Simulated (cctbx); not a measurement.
# A crystallographic session in cctbx: YTmNi12P7

Library: cctbx 2025.11. The data are simulated by the first script.

## 1. Simulate the data

run.py:

```python
from cctbx import adptbx, crystal, miller, sgtbx, xray
from cctbx.array_family import flex
from iotbx.shelx import hklf
from scitbx import matrix
import scitbx.random

cs = crystal.symmetry(unit_cell=(8.815, 8.815, 3.423, 90, 90, 120), space_group_symbol='Hall: P -6')  # P-6
atoms = [  # label, site, U (iso, or U11 U22 U33 U12 U13 U23 in A^2), occupancy
    ("Tm1", (0, 0, 0), 0.0055, 1),
    ("Y1", (2/3, 1/3, 0.5), 0.0072, 1),
    ("Ni1", (0.4589, 0.8834, 0.5), 0.0063, 1),
    ("Ni2", (0.296, 0.0592, 0.5), 0.0080, 1),
    ("Ni3", (0.2248, 0.8273, 0), 0.0082, 1),
    ("Ni4", (0.7187, 0.099, 0), 0.0068, 1),
    ("P1", (1/3, 2/3, 0), 0.0095, 1),
    ("P2", (0.0682, 0.8088, 0.5), 0.0082, 1),
    ("P3", (0.4446, 0.0756, 0), 0.0096, 1),
]
xs = xray.structure(crystal_symmetry=cs)
for label, site, u, occ in atoms:
    u = adptbx.u_cif_as_u_star(cs.unit_cell(), u) if isinstance(u, tuple) else u
    xs.add_scatterer(xray.scatterer(label, site=site, u=u, occupancy=occ))
xs.set_inelastic_form_factors(0.71073, "sasaki")
xs.show_summary()
p1 = xs.expand_to_p1()
ms = miller.build_set(p1, anomalous_flag=True, d_min=0.77)
flex.set_random_seed(593135)
scitbx.random.set_random_seed(593135)
ms = ms.select(flex.random_double(ms.size()) < 0.9)
i = ms.structure_factors_from_scatterers(p1, algorithm="direct").f_calc().as_intensity_array().data()
i = i * 20000 / flex.max(i)
sig = flex.sqrt(i + flex.pow2(0.04 * i) + 2 ** 2)
noise = scitbx.random.variate(scitbx.random.normal_distribution())(i.size())
data = ms.array(data=i + sig * noise, sigmas=sig).set_observation_type_xray_intensity()
with open("data.hkl", "w") as f:
    data.export_as_shelx_hklf(f)
print("reflections written:", data.size(), " <I/sigma> = %.1f" % flex.mean(data.data() / data.sigmas()))
for h, a, b in list(data.sort("data"))[:12]:
    print("%4d%4d%4d %9.1f %7.1f" % (h + (a, b)))
```

```console
$ python run.py
```

```text
Number of scatterers: 9
At special positions: 9
Unit cell: (8.815, 8.815, 3.423, 90, 90, 120)
Space group: P -6 (No. 174)
reflections written: 1944  <I/sigma> = 14.4
   0   0  -2   19782.6   812.4
   0   0   2   19137.0   812.4
   2  -3   1    9521.1   376.4
  -2   3   1    9422.1   378.6
   1   2  -1    9226.6   376.4
  -1  -2  -1    9190.6   378.6
   1   2   1    8870.8   376.4
  -1  -2   1    8699.1   378.6
   3  -1   1    8668.6   378.6
  -3   1  -1    8379.8   376.4
   2  -3  -1    8290.0   376.4
  -2   3  -1    8264.9   378.6
```

Run time: 0.25 s on 1 thread of Arm Neoverse V2 (shared host), peak memory 0.07 GiB.

## 2. Refinement (refined in the given hand)

run.py:

```python
import math
from cctbx import adptbx, crystal, maptbx, sgtbx, xray
from cctbx.array_family import flex
from cctbx.xray import observations
from iotbx.shelx import hklf
from scitbx.lstbx import normal_eqns_solving
from smtbx import absolute_structure, utils
from smtbx.refinement import constraints, least_squares

cs = crystal.symmetry(unit_cell=(8.815, 8.815, 3.423, 90, 90, 120), space_group_symbol='Hall: P -6')  # P-6
atoms = [  # label, site, U (iso, or U11 U22 U33 U12 U13 U23 in A^2), occupancy
    ("Tm1", (0, 0, 0), 0.0200, 1),
    ("Y1", (2/3, 1/3, 0.5), 0.0200, 1),
    ("Ni1", (0.4603, 0.8812, 0.5), 0.0200, 1),
    ("Ni2", (0.2946, 0.0583, 0.5), 0.0200, 1),
    ("Ni3", (0.2275, 0.8328, 0), 0.0200, 1),
    ("Ni4", (0.7199, 0.0967, 0), 0.0200, 1),
    ("P1", (1/3, 2/3, 0), 0.0200, 1),
    ("P2", (0.069, 0.8106, 0.5), 0.0200, 1),
    ("P3", (0.4394, 0.0727, 0), 0.0200, 1),
]
xs = xray.structure(crystal_symmetry=cs)
for label, site, u, occ in atoms:
    u = adptbx.u_cif_as_u_star(cs.unit_cell(), u) if isinstance(u, tuple) else u
    xs.add_scatterer(xray.scatterer(label, site=site, u=u, occupancy=occ))
xs.set_inelastic_form_factors(0.71073, "sasaki")
xs.convert_to_anisotropic()
raw = hklf.reader(file_name="data.hkl").as_miller_arrays(crystal_symmetry=cs, anomalous=True)[0]
merged = raw.eliminate_sys_absent().merge_equivalents()
fo2 = merged.array().set_observation_type_xray_intensity()
print("Rint %.3f, %d unique reflections to %.2f A" % (merged.r_int(), fo2.size(), fo2.d_min()))
for sc in xs.scatterers():
    sc.flags.set_grad_site(True)
    sc.flags.set_grad_u_aniso(sc.flags.use_u_aniso())
    sc.flags.set_grad_u_iso(sc.flags.use_u_iso())
obs = fo2.as_xray_observations()
extra = {}
rep = constraints.reparametrisation(xs, [], utils.connectivity_table(xs), **extra)
ls = least_squares.crystallographic_ls(obs, rep, weighting_scheme=least_squares.mainstream_shelx_weighting(a=0, b=0))
print("cycle     R1     wR2    GooF  max shift (A)")
for cycle in range(8):
    ls.build_up()
    r1, wr2, goof = ls.r1_factor(cutoff_factor=2)[0], ls.wR2(), ls.goof()
    old = xs.sites_cart()
    normal_eqns_solving.levenberg_marquardt_iterations(ls, n_max_iterations=3, tau=1e-06, step_threshold=1e-7)
    big = flex.max((xs.sites_cart() - old).norms())
    print("%4d %7.4f %7.4f %7.3f %9.5f" % (cycle + 1, r1, wr2, goof, big))
    ls.build_up(objective_only=True)
    if abs(ls.wR2() - wr2) < 5e-5 and big < 5e-4:
        break
ls.build_up()
print("final R1 %.4f wR2 %.4f GooF %.3f  parameters %d  data/parameter %.1f" % (ls.r1_factor(cutoff_factor=2)[0], ls.wR2(), ls.goof(), ls.n_parameters, fo2.size() / ls.n_parameters))
cov = ls.covariance_matrix_and_annotations()
su = dict(zip(cov.annotations, (math.sqrt(max(v, 0)) for v in cov.matrix.matrix_packed_u_diagonal())))
a2 = cs.unit_cell().reciprocal_parameters()[0] ** -2
print("atom        x        y        z      Ueq    occ   su(xyz)  su(Uiso or U11)")
for sc in xs.scatterers():
    s = max(su.get(sc.label + k, 0) for k in (".x", ".y", ".z"))
    npd = "" if sc.is_positive_definite_u(cs.unit_cell()) else "  NPD"
    print("%-5s %8.5f %8.5f %8.5f %8.4f %6.3f %8.5f %7.4f%s" % ((sc.label,) + sc.site + (sc.u_iso_or_equiv(cs.unit_cell()), sc.occupancy, s, su.get(sc.label + ".uiso", su.get(sc.label + ".u11", 0) * a2), npd)))
fc = fo2.structure_factors_from_scatterers(xs, algorithm="direct").f_calc()
absolute_structure.flack_analysis(xs, fo2.as_xray_observations()).show()
h = absolute_structure.hooft_analysis(fo2, fc, scale_factor=ls.scale_factor())
print("Hooft y: %.3f(%.0f)  Bijvoet pairs: %d" % (h.hooft_y, 1000 * h.sigma_y, h.n_bijvoet_pairs))
fo = fo2.f_sq_as_f()
fc = fo.structure_factors_from_scatterers(xs, algorithm="direct").f_calc()
diff = fo.f_obs_minus_f_calc(1 / math.sqrt(ls.scale_factor()), fc).average_bijvoet_mates()
m = diff.fft_map(symmetry_flags=maptbx.use_space_group_symmetry, resolution_factor=0.25).apply_volume_scaling()
print("difference map: max %.2f min %.2f rms %.2f" % (m.statistics().max(), m.statistics().min(), m.statistics().sigma()))
peaks = m.peak_search(parameters=maptbx.peak_search_parameters(min_distance_sym_equiv=0.6, max_clusters=6)).all()
near = xs.closest_distances(peaks.sites(), distance_cutoff=4)
sps = cs.special_position_settings(min_distance_sym_equiv=0.5)
for k, (x, h) in enumerate(zip(peaks.sites(), peaks.heights())):
    ss = sps.site_symmetry(x)
    print("Q%-3d %7.4f %7.4f %7.4f %4d %7.2f  %.2f A from %s" % ((k + 1,) + tuple(t % 1 for t in ss.exact_site()) + (ss.multiplicity(), h, near.smallest_distances[k], xs.scatterers()[near.i_seqs[k]].label)))
```

```console
$ python run.py
```

```text
Rint 0.040, 420 unique reflections to 0.77 A
cycle     R1     wR2    GooF  max shift (A)
   1  0.1172  0.2557   8.123   0.04194
   2  0.0126  0.0291   0.926   0.00001
final R1 0.0126 wR2 0.0291 GooF 0.926  parameters 42  data/parameter 10.0
atom        x        y        z      Ueq    occ   su(xyz)  su(Uiso or U11)
Tm1    0.00000  0.00000  0.00000   0.0054  1.000  0.00000  0.0001
Y1     0.66667  0.33333  0.50000   0.0071  1.000  0.00000  0.0003
Ni1    0.45892  0.88352  0.50000   0.0063  1.000  0.00012  0.0004
Ni2    0.29599  0.05918  0.50000   0.0079  1.000  0.00012  0.0004
Ni3    0.22499  0.82731  0.00000   0.0082  1.000  0.00012  0.0004
Ni4    0.71874  0.09897  0.00000   0.0068  1.000  0.00012  0.0004
P1     0.33333  0.66667  0.00000   0.0089  1.000  0.00000  0.0008
P2     0.06821  0.80868  0.50000   0.0084  1.000  0.00028  0.0008
P3     0.44479  0.07600  0.00000   0.0093  1.000  0.00024  0.0008
Flack x: 0.012(8)
Hooft y: 0.002(12)  Bijvoet pairs: 208
difference map: max 0.55 min -0.56 rms 0.13
Q1    0.1126  0.6549  0.0000    3    0.56  1.34 A from Ni3
Q2    0.1393  0.4507  0.5000    3    0.46  1.21 A from Ni1
Q3    0.0000  0.0000  0.2965    2    0.45  1.01 A from Tm1
Q4    0.6667  0.3333  0.1848    2    0.39  1.08 A from Y1
Q5    0.5318  0.1645  0.0000    3    0.38  0.77 A from P3
Q6    0.2340  0.0720  0.0000    3    0.36  1.64 A from Ni4
```

Time: 0.4 s.

## 3. Refinement

run.py, as its changes from the last script of this kind:

```diff
@@ -12,9 +12,9 @@
-    ("Tm1", (0, 0, 0), 0.0200, 1),
-    ("Y1", (2/3, 1/3, 0.5), 0.0200, 1),
-    ("Ni1", (0.4603, 0.8812, 0.5), 0.0200, 1),
-    ("Ni2", (0.2946, 0.0583, 0.5), 0.0200, 1),
-    ("Ni3", (0.2275, 0.8328, 0), 0.0200, 1),
-    ("Ni4", (0.7199, 0.0967, 0), 0.0200, 1),
-    ("P1", (1/3, 2/3, 0), 0.0200, 1),
-    ("P2", (0.069, 0.8106, 0.5), 0.0200, 1),
-    ("P3", (0.4394, 0.0727, 0), 0.0200, 1),
+    ("Tm1", (0, 0, 0), 0.0054, 1),
+    ("Y1", (1/3, 2/3, 0.5), 0.0071, 1),
+    ("Ni1", (0.54108, 0.11648, 0.5), 0.0063, 1),
+    ("Ni2", (0.70401, 0.94082, 0.5), 0.0079, 1),
+    ("Ni3", (0.77501, 0.17269, 0), 0.0082, 1),
+    ("Ni4", (0.28126, 0.90103, 0), 0.0068, 1),
+    ("P1", (2/3, 1/3, 0), 0.0089, 1),
+    ("P2", (0.93179, 0.19132, 0.5), 0.0084, 1),
+    ("P3", (0.55521, 0.924, 0), 0.0093, 1),
```

```console
$ python run.py
```

```text
Rint 0.040, 420 unique reflections to 0.77 A
cycle     R1     wR2    GooF  max shift (A)
   1  0.0493  0.1425   4.528   0.02663
   2  0.0483  0.1341   4.258   0.00030
final R1 0.0483 wR2 0.1341 GooF 4.258  parameters 42  data/parameter 10.0
atom        x        y        z      Ueq    occ   su(xyz)  su(Uiso or U11)
Tm1    0.00000  0.00000  0.00000   0.0059  1.000  0.00000  0.0007
Y1     0.33333  0.66667  0.50000   0.0066  1.000  0.00000  0.0013
Ni1    0.54057  0.11582  0.50000   0.0057  1.000  0.00055  0.0017
Ni2    0.70399  0.94155  0.50000   0.0088  1.000  0.00053  0.0019
Ni3    0.77575  0.17340  0.00000   0.0089  1.000  0.00056  0.0018
Ni4    0.28039  0.90087  0.00000   0.0059  1.000  0.00055  0.0019
P1     0.66667  0.33333  0.00000   0.0080  1.000  0.00000  0.0037
P2     0.93374  0.19484  0.50000   0.0092  1.000  0.00132  0.0043
P3     0.55314  0.92465  0.00000   0.0123  1.000  0.00125  0.0046
Flack x: 0.948(18)
Hooft y: 1.048(14)  Bijvoet pairs: 208
difference map: max 3.42 min -1.37 rms 0.28
Q1    0.0000  0.0000  0.0000    1    3.42  0.00 A from Tm1
Q2    0.3333  0.6667  0.5000    1    1.59  0.00 A from Y1
Q3    0.4518  0.1469  0.0000    3    1.43  1.01 A from Ni3
Q4    0.4000  0.2521  0.0000    3    1.37  0.24 A from Ni3
Q5    0.0617  0.8283  0.0000    3    1.10  1.70 A from Ni4
Q6    0.1370  0.6790  0.0000    3    1.08  0.50 A from P3
```

Time: 0.42 s.

This run holds a fault made on purpose: the structure inverted.

## 4. Simulate the data

run.py, as its changes from the last script of this kind:

```diff
@@ -23 +23 @@
-xs.set_inelastic_form_factors(0.71073, "sasaki")
+xs.set_inelastic_form_factors(1.54184, "sasaki")
@@ -26,3 +26,3 @@
-ms = miller.build_set(p1, anomalous_flag=True, d_min=0.77)
-flex.set_random_seed(593135)
-scitbx.random.set_random_seed(593135)
+ms = miller.build_set(p1, anomalous_flag=True, d_min=0.83)
+flex.set_random_seed(371567)
+scitbx.random.set_random_seed(371567)
@@ -31,2 +31,2 @@
-i = i * 20000 / flex.max(i)
-sig = flex.sqrt(i + flex.pow2(0.04 * i) + 2 ** 2)
+i = i * 40000 / flex.max(i)
+sig = flex.sqrt(i + flex.pow2(0.06 * i) + 2 ** 2)
```

```console
$ python run.py
```

```text
Number of scatterers: 9
At special positions: 9
Unit cell: (8.815, 8.815, 3.423, 90, 90, 120)
Space group: P -6 (No. 174)
reflections written: 1529  <I/sigma> = 13.0
   0   0   2   39241.8  2408.3
   0   0  -2   37054.1  2408.3
   1   2   1   18938.6  1074.5
   2  -3  -1   18466.2  1074.5
  -1  -2   1   18429.0  1088.2
  -3   1   1   18378.3  1074.5
  -3   1  -1   18135.7  1074.5
  -1  -2  -1   17730.2  1088.2
   2  -3   1   17537.4  1074.5
  -2   3  -1   17511.4  1088.2
  -2   3   1   17416.1  1088.2
  -5   4   0   15508.4   863.6
```

Time: 0.24 s.

## 5. Refinement (refined in the given hand)

run.py, as its changes from the last script of this kind:

```diff
@@ -12,9 +12,9 @@
-    ("Tm1", (0, 0, 0), 0.0054, 1),
-    ("Y1", (1/3, 2/3, 0.5), 0.0071, 1),
-    ("Ni1", (0.54108, 0.11648, 0.5), 0.0063, 1),
-    ("Ni2", (0.70401, 0.94082, 0.5), 0.0079, 1),
-    ("Ni3", (0.77501, 0.17269, 0), 0.0082, 1),
-    ("Ni4", (0.28126, 0.90103, 0), 0.0068, 1),
-    ("P1", (2/3, 1/3, 0), 0.0089, 1),
-    ("P2", (0.93179, 0.19132, 0.5), 0.0084, 1),
-    ("P3", (0.55521, 0.924, 0), 0.0093, 1),
+    ("Tm1", (0, 0, 0), 0.0200, 1),
+    ("Y1", (2/3, 1/3, 0.5), 0.0200, 1),
+    ("Ni1", (0.4615, 0.8884, 0.5), 0.0200, 1),
+    ("Ni2", (0.2969, 0.0585, 0.5), 0.0200, 1),
+    ("Ni3", (0.2202, 0.8288, 0), 0.0200, 1),
+    ("Ni4", (0.7164, 0.0969, 0), 0.0200, 1),
+    ("P1", (1/3, 2/3, 0), 0.0200, 1),
+    ("P2", (0.0648, 0.8066, 0.5), 0.0200, 1),
+    ("P3", (0.4403, 0.0723, 0), 0.0200, 1),
@@ -26 +26 @@
-xs.set_inelastic_form_factors(0.71073, "sasaki")
+xs.set_inelastic_form_factors(1.54184, "sasaki")
```

```console
$ python run.py
```

```text
Rint 0.044, 342 unique reflections to 0.83 A
cycle     R1     wR2    GooF  max shift (A)
   1  0.1077  0.2956   8.334   0.04751
   2  0.0143  0.0334   0.942   0.00159
   3  0.0142  0.0332   0.937   0.00000
final R1 0.0142 wR2 0.0332 GooF 0.937  parameters 42  data/parameter 8.1
atom        x        y        z      Ueq    occ   su(xyz)  su(Uiso or U11)
Tm1    0.00000  0.00000  0.00000   0.0058  1.000  0.00000  0.0002
Y1     0.66667  0.33333  0.50000   0.0072  1.000  0.00000  0.0003
Ni1    0.45853  0.88298  0.50000   0.0063  1.000  0.00018  0.0005
Ni2    0.29595  0.05910  0.50000   0.0081  1.000  0.00015  0.0006
Ni3    0.22480  0.82732  0.00000   0.0080  1.000  0.00016  0.0006
Ni4    0.71852  0.09885  0.00000   0.0068  1.000  0.00016  0.0006
P1     0.33333  0.66667  0.00000   0.0094  1.000  0.00000  0.0008
P2     0.06834  0.80867  0.50000   0.0084  1.000  0.00029  0.0009
P3     0.44516  0.07565  0.00000   0.0102  1.000  0.00026  0.0009
Flack x: -0.005(11)
Hooft y: -0.002(15)  Bijvoet pairs: 169
difference map: max 0.38 min -0.46 rms 0.11
Q1    0.6667  0.3333  0.2574    2    0.39  0.83 A from Y1
Q2    0.1049  0.7993  0.3321    6    0.32  0.68 A from P2
Q3    0.2119  0.0676  0.2055    6    0.28  1.28 A from Ni2
Q4    0.4465  0.2411  0.1964    6    0.28  1.06 A from Ni4
Q5    0.1603  0.1372  0.0000    3    0.27  1.32 A from Tm1
Q6    0.4854  0.0163  0.2010    6    0.26  1.03 A from P3
```

Time: 0.42 s.

## 6. Simulate the data

run.py, as its changes from the last script of this kind:

```diff
@@ -27,2 +27,2 @@
-flex.set_random_seed(371567)
-scitbx.random.set_random_seed(371567)
+flex.set_random_seed(381629)
+scitbx.random.set_random_seed(381629)
@@ -31,2 +31,6 @@
-i = i * 40000 / flex.max(i)
-sig = flex.sqrt(i + flex.pow2(0.06 * i) + 2 ** 2)
+law = matrix.sqr((-1, 0, 0, 0, -1, 0, 0, 0, -1))
+mate = flex.miller_index([tuple(matrix.row(h) * law) for h in ms.indices()])
+i2 = ms.customized_copy(indices=mate).structure_factors_from_scatterers(p1, algorithm="direct").f_calc().as_intensity_array().data()
+i = (1 - 0.8) * i + 0.8 * i2
+i = i * 70000 / flex.max(i)
+sig = flex.sqrt(i + flex.pow2(0.03 * i) + 8 ** 2)
```

```console
$ python run.py
```

```text
Number of scatterers: 9
At special positions: 9
Unit cell: (8.815, 8.815, 3.423, 90, 90, 120)
Space group: P -6 (No. 174)
reflections written: 1548  <I/sigma> = 22.0
   0   0  -2   72346.1  2116.6
   0   0   2   69312.5  2116.6
  -3   1  -1   33477.2   959.1
  -1  -2   1   32738.3   951.9
   1   2   1   32515.3   959.1
  -2   3  -1   31909.1   951.9
   2  -3   1   31669.0   959.1
   2  -3  -1   31644.8   959.1
  -2   3   1   31553.7   951.9
   1   2  -1   30671.5   959.1
  -3   1   1   30669.7   959.1
   3  -1  -1   30478.2   951.9
```

Run time: 0.27 s on 1 thread of Arm Neoverse V2, with other jobs on the host, peak memory 0.07 GiB.

[Logs are printed without paths, hosts, clocks, repeated set-up lines and the standing remarks that a program may print on its own settings, such as how far it seeks lower states.]
